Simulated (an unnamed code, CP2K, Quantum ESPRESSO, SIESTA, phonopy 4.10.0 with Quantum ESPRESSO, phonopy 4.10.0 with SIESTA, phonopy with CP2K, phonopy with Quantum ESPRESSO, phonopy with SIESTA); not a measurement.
# SnO2 (P-3m1): modes at Γ in several programs

Wanted: relaxed cell and Γ modes of SnO2 (P-3m1), from more than one program.

Calculated with Quantum ESPRESSO 7.5; DFT LDA, scalar-relativistic, plane waves, PseudoDojo norm-conserving pseudopotentials (first level).

This is a report of a sequence of runs, with most program output left out.

### 1. Starting point

The cell holds 3 atoms: 1 Sn and 2 O. Its edges and angles: a = 3.320 Å, b = 3.320 Å, c = 20.000 Å, α = 90.0°, β = 90.0°, γ = 120.0°. Vacuum lies along c.

### 2. A probe with smearing

A cheap run with smearing and empty bands tells whether the crystal has a gap, which sets the smearing width and the k meshes later on.

This step: DFT LDA, scalar-relativistic, plane waves, PAW; PAW set soft_1 (unnamed code).

input.yaml

```yaml
crystal:
  lattice:
    - [3.32, 0.0, 0.0]
    - [-1.66, 2.8752, 0.0]
    - [0.0, 0.0, 20.0]
  atoms:
    - { symbol: Sn, position: [0.0, 0.0, 0.5] }
    - { symbol: O, position: [0.333333, 0.666667, 0.55635] }
    - { symbol: O, position: [0.666667, 0.333333, 0.44365] }
kpoints:
  mp_grid: { grid: [6, 6, 1] }
hamiltonian:
  xc: lda
  pseudopotentials: { kind: paw, paw: { folder: soft_1 }, xc_functional: pbe }
scf:
  occupations: { method: gaussian, width: 0.1 }
output:
  forces: true
  stress: true
  eigenvalues: true
```

Started as:

```
$ dft run input.yaml --threads 2 --pin off --max-ram 5120MiB --backend cpu --events-out ev --progress --plain --runs-dir out
```

Elapsed: 1.5 s, on 2 threads of Arm Neoverse V1, shared host; peak memory 0.34 GiB; 2.2 s of CPU time.

Numbers from this step:

```yaml
gap_on_the_k_mesh: 1.989 eV
area_per_atom: 3.182 Å²
```

A gap of 2.0 eV opens on this mesh, so the crystal is taken as an insulator.

### 3. Relaxing the cell, Quantum ESPRESSO LDA

A level has its own equilibrium cell, which is sought here; levels that aren't relaxed below take the first one's cell. Plane waves with PseudoDojo NC potentials: the basis doesn't move with the atoms and converges with the cutoff.

This step: DFT LDA, scalar-relativistic, plane waves, PseudoDojo norm-conserving pseudopotentials (Quantum ESPRESSO 7.5).

relax.py

```python
import os
import numpy as np
from ase.io import read, write
from ase.calculators.espresso import Espresso, EspressoProfile
from ase.constraints import FixSymmetry
from ase.optimize import BFGS
from ase.filters import FrechetCellFilter

def calculator(label):
    return Espresso(profile=EspressoProfile(command='mpirun -n 2 pw.x -nk 2', pseudo_dir=os.path.abspath('pseudo')), directory=label,
                    pseudopotentials={'Sn': 'Sn.upf', 'O': 'O.upf'}, kpts=(9, 9, 1),
                    input_data=dict(ecutwfc=88.0, ecutrho=352.0, occupations='smearing', smearing='gaussian', degauss=0.002, conv_thr=1e-10,
                                    mixing_beta=0.7, electron_maxstep=200, tprnfor=True, tstress=True))

atoms = read('POSCAR')
atoms.set_constraint(FixSymmetry(atoms, symprec=1e-3))
atoms.calc = calculator('relax')
opt = BFGS(FrechetCellFilter(atoms, mask=[1, 1, 0, 0, 0, 1]), trajectory='relax.traj')
if not opt.run(fmax=0.002, steps=80):
    raise RuntimeError('relaxation not converged')
print('cell', atoms.cell.cellpar().round(4), 'volume per atom', round(atoms.get_volume() / len(atoms), 4))
```

POSCAR

```
Sn O 
 1.0000000000000000
     3.3199999999999998    0.0000000000000000    0.0000000000000000
    -1.6599999999999999    2.8752000000000000    0.0000000000000000
     0.0000000000000000    0.0000000000000000   20.0000000000000000
 Sn  O  
   1   2
Direct
  0.0000000000000000  0.0000000000000000  0.5000000000000000
  0.3333330000000000  0.6666670000000000  0.5563500000000000
  0.6666670000000001  0.3333330000000000  0.4436500000000000
```

Started as:

```
$ python relax.py
```

The steps of the relaxation:

| step | energy less that of the first step (eV) | largest force (eV/Å) | volume (Å³) |
| --- | --- | --- | --- |
| 1 | 0.0000 | 2.2207 | 190.91 |
| 2 | -0.2530 | 1.8267 | 186.99 |
| 3 | -0.5741 | 1.0400 | 169.61 |
| 4 | -0.6570 | 0.2387 | 175.82 |
| 5 | -0.6621 | 0.0275 | 174.68 |
| 6 | -0.6622 | 0.0036 | 174.56 |
| 7 | -0.6622 | 0.0035 | 174.57 |
| 8 | -0.6622 | 0.0002 | 174.64 |

| cell as run | before | after | change |
| --- | --- | --- | --- |
| a (Å) | 3.320 | 3.175 | -4.4 % |
| b (Å) | 3.320 | 3.175 | -4.4 % |

The atoms that moved most (Å, along periodic axes as changes of fractional coordinates times the final cell, across vacuum about the mean position):

| atom | dx | dy | dz | length |
| --- | --- | --- | --- | --- |
| O3 | 0.000 | 0.000 | 0.138 | 0.138 |
| O2 | 0.000 | 0.000 | -0.138 | 0.138 |

The relaxed structure:

```xyz
3
Lattice="3.1753 0.0000 0.0000 -1.5877 2.7499 0.0000 0.0000 0.0000 20.0000" Properties=species:S:1:pos:R:3
Sn    0.0000    0.0000   10.0000
O     0.0000    1.8333   10.9895
O     1.5877    0.9166    9.0105
```

Worked out from the results:

| Item | Value |
| --- | --- |
| area per atom | 2.911 Å² |

The cutoff is raised for this step, since the stress converges more slowly than the forces and a low one would shrink the cell.

### 4. Forces on displaced atoms, Quantum ESPRESSO LDA (own cell)

At the zone centre all cells move alike, so single atoms of the unit cell are moved, by 0.02 Å along the few directions that symmetry leaves unlike. In this tall cell the chosen directions point almost along c, so the in-plane shifts are only some thousandths of an Å and the in-plane and shear modes carry more noise.

forces.py

```python
import os
import numpy as np
from ase.io import read, write
from ase.calculators.espresso import Espresso, EspressoProfile
from glob import glob

def calculator(label):
    return Espresso(profile=EspressoProfile(command='mpirun -n 2 pw.x -nk 2', pseudo_dir=os.path.abspath('pseudo')), directory=label,
                    pseudopotentials={'Sn': 'Sn.upf', 'O': 'O.upf'}, kpts=(9, 9, 1),
                    input_data=dict(ecutwfc=72.0, ecutrho=288.0, occupations='smearing', smearing='gaussian', degauss=0.002, conv_thr=1e-10,
                                    mixing_beta=0.7, electron_maxstep=200, tprnfor=True, tstress=False))

forces = []
for name in sorted(glob('POSCAR-*')):
    atoms = read(name, format='vasp')
    atoms.calc = calculator(name.replace('POSCAR', 'disp'))
    forces.append(atoms.get_forces())
    print(name, 'energy', round(atoms.get_potential_energy(), 6), 'eV  largest force', round(float(abs(forces[-1]).max()), 5), 'eV/A', flush=True)
np.save('forces.npy', np.array(forces))
```

POSCAR

```
Sn O 
 1.0000000000000000
     3.1753429978470087    0.0000000000000000    0.0000000000000000
    -1.5876714989235043    2.7499277018645456    0.0000000000000000
     0.0000000000000000    0.0000000000000000   20.0000000000000000
 Sn  O  
   1   2
Direct
  0.0000000000000000  0.0000000000000000  0.5000000000000000
  0.3333333333333333  0.6666666666666666  0.5494727000000000
  0.6666666666666666  0.3333333333333333  0.4505273000000000
```

displace.py

```python
import phonopy
from phonopy.interface.calculator import read_crystal_structure, write_supercells_with_displacements

cell, info = read_crystal_structure('POSCAR', interface_mode='vasp')
ph = phonopy.Phonopy(cell, supercell_matrix=[1, 1, 1], primitive_matrix='P')
ph.generate_displacements(distance=0.02)
write_supercells_with_displacements('vasp', ph.supercell, ph.supercells_with_displacements)
ph.save('phonopy_disp.yaml')
print(len(ph.supercells_with_displacements), 'displaced supercells of', len(ph.supercell), 'atoms')
```

Started as:

```
$ python displace.py
$ python forces.py
```

The largest force components lie between 0.27 and 0.53 eV/Å.

### 5. Force constants by phonopy, Quantum ESPRESSO LDA (own cell)

Forces over shifts give the constants, symmetry fills in the rest, and the drift of the forces is removed so that the acoustic modes vanish at Γ.

phonons.py

```python
import numpy as np
import phonopy

ph = phonopy.load('phonopy_disp.yaml', produce_fc=False, is_nac=False)
f = np.load('forces.npy')
ph.forces = f - f.mean(axis=1, keepdims=True)
ph.produce_force_constants()
ph.symmetrize_force_constants()
ph.run_qpoints([[0, 0, 0]])
print('THz', np.round(ph.qpoints.frequencies[0], 3))
ph.set_irreps([0, 0, 0], degeneracy_tolerance=0.05)
ph.show_irreps()
```

Started as:

```
$ python phonons.py
```

Worked out from the results:

* highest optical zone-centre mode (no LO-TO term): 540.5 cm⁻¹
* lowest optical zone-centre mode: 416.9 cm⁻¹

No LO-TO term; unit eigenvectors of the mass-weighted matrix. The modes at Γ (shares of kinetic energy by element, %):

| mode | frequency (cm⁻¹) | Sn % | O % |
| --- | --- | --- | --- |
| 1 | 0.0 | 79 | 21 |
| 2 | 0.0 | 79 | 21 |
| 3 | 0.0 | 79 | 21 |
| 4 | 416.9 | 21 | 79 |
| 5 | 416.9 | 21 | 79 |
| 6 | 461.4 | 0 | 100 |
| 7 | 461.4 | 0 | 100 |
| 8 | 495.3 | 0 | 100 |
| 9 | 540.5 | 21 | 79 |

Displacements in mode 5 (416.9 cm⁻¹), the largest set to 1:
```
Sn1 -0.06 -0.27  0.00
O2   0.23  1.00  0.00
O3   0.23  1.00  0.00
```

Displacements in mode 9 (540.5 cm⁻¹), the largest set to 1:
```
Sn1  0.00  0.00 -0.27
O2   0.00  0.00  1.00
O3   0.00  0.00  1.00
```

The lowest optical mode at Γ lies at 417 cm⁻¹.

### 6. Relaxing the atoms, SIESTA LDA TZP

The cell is kept, and the atoms are brought to rest at this level, so that the force constants belong to its own geometry. Strictly confined atomic orbitals (TZP) keep the basis small; forces then carry an error of the basis and a ripple from the real-space grid.

This step: DFT LDA, numerical atomic orbitals (TZP), PseudoDojo norm-conserving pseudopotentials converted to PSML (SIESTA 5.4.2).

relax.py

```python
import os
import numpy as np
from ase.io import read, write
from ase.units import Rydberg
from ase.calculators.siesta import Siesta
from ase.calculators.siesta.parameters import Species
from ase.constraints import FixSymmetry
from ase.optimize import BFGS

def calculator(label):
    return Siesta(label='siesta', directory=label, command='mpirun -n 2 siesta < PREFIX.fdf > PREFIX.out', xc='PW92', basis_set='TZP',
                  energy_shift=0.002 * Rydberg, mesh_cutoff=800 * Rydberg, spin='non-polarized', pseudo_path=os.path.abspath('pseudo'), symlink_pseudos=True,
                  species=[Species(symbol=e, basis_set='TZP', pseudopotential=e + '.psml') for e in ['Sn', 'O']],
                  fdf_arguments={'kgrid.MonkhorstPack': ['9 0 0 0.0', '0 9 0 0.0', '0 0 1 0.0'], 'SCF.DM.Tolerance': 1e-6, 'MaxSCFIterations': 200, 'SCF.MustConverge': True,
                                 'ElectronicTemperature': '0.01 eV', 'SCF.Mixer.Weight': 0.2, 'SCF.Mixer.History': 8, 'Diag.ParallelOverK': True,
                                 'Grid.CellSampling': ['0.5 0.5 0.0', '0.5 0.0 0.5', '0.0 0.5 0.5']})

atoms = read('POSCAR')
atoms.set_constraint(FixSymmetry(atoms, symprec=1e-3))
atoms.calc = calculator('relax')
opt = BFGS(atoms, trajectory='relax.traj')
if not opt.run(fmax=0.002, steps=80):
    raise RuntimeError('relaxation not converged')
print('cell', atoms.cell.cellpar().round(4), 'volume per atom', round(atoms.get_volume() / len(atoms), 4))
```

POSCAR is that of step 4.

Started as:

```
$ python relax.py
```

Step by step:

| step | energy less that of the first step (eV) | largest force (eV/Å) |
| --- | --- | --- |
| 1 | 0.0000 | 0.4466 |
| 2 | -0.0051 | 0.3511 |
| 3 | -0.0134 | 0.0049 |
| 4 | -0.0134 | 0.0000 |

The atoms that moved most (Å):

| atom | dx | dy | dz | length |
| --- | --- | --- | --- | --- |
| O3 | 0.000 | 0.000 | -0.030 | 0.030 |
| O2 | 0.000 | 0.000 | 0.030 | 0.030 |

The relaxed structure:

```xyz
3
Lattice="3.1753 0.0000 0.0000 -1.5877 2.7499 0.0000 0.0000 0.0000 20.0000" Properties=species:S:1:pos:R:3
Sn    0.0000    0.0000   10.0000
O     0.0000    1.8333   11.0196
O     1.5877    0.9166    8.9804
```

The free energy falls by 4.5 meV an atom, and the optimiser's largest gradient ends at 2.9e-5 eV/Å.

### 7. Forces on displaced atoms, SIESTA LDA TZP

In this tall cell the chosen directions point almost along c, so the in-plane shifts are only some thousandths of an Å and the in-plane and shear modes carry more noise.

forces.py

```python
import os
import numpy as np
from ase.io import read, write
from ase.units import Rydberg
from ase.calculators.siesta import Siesta
from ase.calculators.siesta.parameters import Species
from glob import glob

def calculator(label):
    return Siesta(label='siesta', directory=label, command='mpirun -n 2 siesta < PREFIX.fdf > PREFIX.out', xc='PW92', basis_set='TZP',
                  energy_shift=0.002 * Rydberg, mesh_cutoff=800 * Rydberg, spin='non-polarized', pseudo_path=os.path.abspath('pseudo'), symlink_pseudos=True,
                  species=[Species(symbol=e, basis_set='TZP', pseudopotential=e + '.psml') for e in ['Sn', 'O']],
                  fdf_arguments={'kgrid.MonkhorstPack': ['9 0 0 0.0', '0 9 0 0.0', '0 0 1 0.0'], 'SCF.DM.Tolerance': 1e-6, 'MaxSCFIterations': 200, 'SCF.MustConverge': True,
                                 'ElectronicTemperature': '0.01 eV', 'SCF.Mixer.Weight': 0.2, 'SCF.Mixer.History': 8, 'Diag.ParallelOverK': True,
                                 'Grid.CellSampling': ['0.5 0.5 0.0', '0.5 0.0 0.5', '0.0 0.5 0.5']})

forces = []
for name in sorted(glob('POSCAR-*')):
    atoms = read(name, format='vasp')
    atoms.calc = calculator(name.replace('POSCAR', 'disp'))
    forces.append(atoms.get_forces())
    print(name, 'energy', round(atoms.get_potential_energy(), 6), 'eV  largest force', round(float(abs(forces[-1]).max()), 5), 'eV/A', flush=True)
np.save('forces.npy', np.array(forces))
```

POSCAR, as its differences from that of step 6:

```diff
@@ -9,3 +9,3 @@
   0.0000000000000000  0.0000000000000000  0.5000000000000000
-  0.3333333333333333  0.6666666666666666  0.5494727000000000
-  0.6666666666666666  0.3333333333333333  0.4505273000000000
+  0.3333333333333333  0.6666666666666666  0.5509815000000000
+  0.6666666666666666  0.3333333333333333  0.4490185000000000
```

displace.py is that of step 4.

Started as:

```
$ python displace.py
$ python forces.py
```

Numbers from this step:

| Quantity | Value |
| --- | --- |
| net force left over, by displaced cell | 8.00e-5, 5.90e-4, 2.00e-4 eV/Å |

The largest force components lie between 0.28 and 0.57 eV/Å.

### 8. From forces to phonons, SIESTA LDA TZP

phonons.py is that of step 5.

Started as:

```
$ python phonons.py
```

Numbers from this step:

| Property | Result |
| --- | --- |
| highest optical zone-centre mode (no LO-TO term) | 557.1 cm⁻¹ |
| lowest optical zone-centre mode | 422.0 cm⁻¹ |

No LO-TO term; unit eigenvectors of the mass-weighted matrix. The modes at Γ (shares of kinetic energy by element, %):

| mode | frequency (cm⁻¹) | Sn % | O % |
| --- | --- | --- | --- |
| 1 | 0.0 | 79 | 21 |
| 2 | 0.0 | 79 | 21 |
| 3 | 0.0 | 79 | 21 |
| 4 | 422.0 | 21 | 79 |
| 5 | 422.0 | 21 | 79 |
| 6 | 460.6 | 0 | 100 |
| 7 | 460.6 | 0 | 100 |
| 8 | 497.1 | 0 | 100 |
| 9 | 557.1 | 21 | 79 |

The highest optical mode goes from 541 cm⁻¹ in the first level to 557 cm⁻¹ in the same cell.

### 9. The two compared: Quantum ESPRESSO LDA PseudoDojo 72 (own cell) and SIESTA LDA TZP

Modes are matched by rank at each shared wavevector, so modes of unlike symmetry can be paired where their order differs.

Numbers from this step:

```
root-mean-square difference : 7.41 cm⁻¹
largest difference          : 16.54 cm⁻¹
```

Mode numbers are those of the first run; the acoustic modes at Γ are left out. Frequencies side by side, by row:

| q (reciprocal lattice) | mode | Quantum ESPRESSO LDA PseudoDojo 72 (own cell) (cm⁻¹) | SIESTA LDA TZP (cm⁻¹) |
| --- | --- | --- | --- |
| 0 0 0 | 4 | 416.9 | 422 |
| 0 0 0 | 5 | 416.9 | 422 |
| 0 0 0 | 6 | 461.4 | 460.6 |
| 0 0 0 | 7 | 461.4 | 460.6 |
| 0 0 0 | 8 | 495.3 | 497.1 |
| 0 0 0 | 9 | 540.5 | 557.1 |

The largest difference on the solved modes is 16.5 cm⁻¹, 3.1 % of the first level's highest frequency, between 541 and 557 cm⁻¹ as paired by rank.

### 10. Atoms to rest in the given cell, CP2K LDA DZVP-MOLOPT-SR-GTH

The cell is kept, and the atoms are brought to rest at this level, so that the force constants belong to its own geometry. Gaussian orbitals (DZVP-MOLOPT-SR-GTH) carry the states and a plane-wave grid the density; both limit the forces.

This step: DFT LDA, Gaussian and plane waves, DZVP-MOLOPT-SR-GTH basis, GTH pseudopotentials (CP2K 2026.2).

relax.py

```python
import os
import numpy as np
from ase.io import read, write
from ase.units import Rydberg
from ase.calculators.cp2k import CP2K
from ase.constraints import FixSymmetry
from ase.optimize import BFGS

INP = '''&FORCE_EVAL
 &DFT
  &XC
   &XC_FUNCTIONAL PADE
   &END
  &END
  &MGRID
   REL_CUTOFF 60
  &END
  &QS
   EPS_DEFAULT 1E-12
  &END
  &KPOINTS
   SCHEME MONKHORST-PACK 9 9 1
   GAMMA_CENTERED T
  &END
  &SCF
   EPS_SCF 2E-8
   SCF_GUESS ATOMIC
   ADDED_MOS 8
   &DIAGONALIZATION
   &END
   &MIXING
    METHOD BROYDEN_MIXING
    ALPHA 0.2
    NBUFFER 10
   &END
   &SMEAR
    METHOD FERMI_DIRAC
    ELECTRONIC_TEMPERATURE 300
   &END
  &END
 &END
&END'''

def calculator(label):
    return CP2K(command='mpirun -n 2 cp2k.psmp -s', label=label, xc=None, basis_set='DZVP-MOLOPT-SR-GTH', basis_set_file='BASIS_MOLOPT',
                potential_file='GTH_POTENTIALS', pseudo_potential='GTH-PADE', cutoff=1200 * Rydberg, max_scf=200,
                stress_tensor=False, print_level='MEDIUM', inp=INP)

atoms = read('POSCAR')
atoms.set_constraint(FixSymmetry(atoms, symprec=1e-3))
atoms.calc = calculator('relax')
opt = BFGS(atoms, trajectory='relax.traj')
if not opt.run(fmax=0.002, steps=80):
    raise RuntimeError('relaxation not converged')
print('cell', atoms.cell.cellpar().round(4), 'volume per atom', round(atoms.get_volume() / len(atoms), 4))
```

POSCAR, as its differences from that of step 7:

```diff
@@ -9,3 +9,3 @@
   0.0000000000000000  0.0000000000000000  0.5000000000000000
-  0.3333333333333333  0.6666666666666666  0.5509815000000000
-  0.6666666666666666  0.3333333333333333  0.4490185000000000
+  0.3333333333333333  0.6666666666666666  0.5494727000000000
+  0.6666666666666666  0.3333333333333333  0.4505273000000000
```

Started as:

```
$ python relax.py
```

Step by step:

| step | energy less that of the first step (eV) | largest force (eV/Å) |
| --- | --- | --- |
| 1 | 0.0000 | 0.1129 |
| 2 | -0.0003 | 0.0908 |
| 3 | -0.0009 | 0.0015 |

Final coordinates:

```
CELL_PARAMETERS angstrom
3.17534 0.00000 0.00000
-1.58767 2.74993 0.00000
0.00000 0.00000 20.00000
ATOMIC_POSITIONS crystal
Sn 0.00000 0.00000 0.50000
O 0.33333 0.66667 0.54906
O 0.66667 0.33333 0.45094
```

The free energy falls by 0.3 meV an atom, and the optimiser's largest gradient ends at 0.001 eV/Å.

(Part 1 of 2 ends here.)

[Host names and launcher messages were left out of these logs when they were recorded.]

[Logs are printed without paths, hosts, clocks, repeated set-up lines and the standing remarks that a program may print on its own settings, such as how far it seeks lower states.]

[Hosts, paths, dates, database ids (printed as entryN), source tags and the programs' standing remarks are cut or masked in the printed files.]
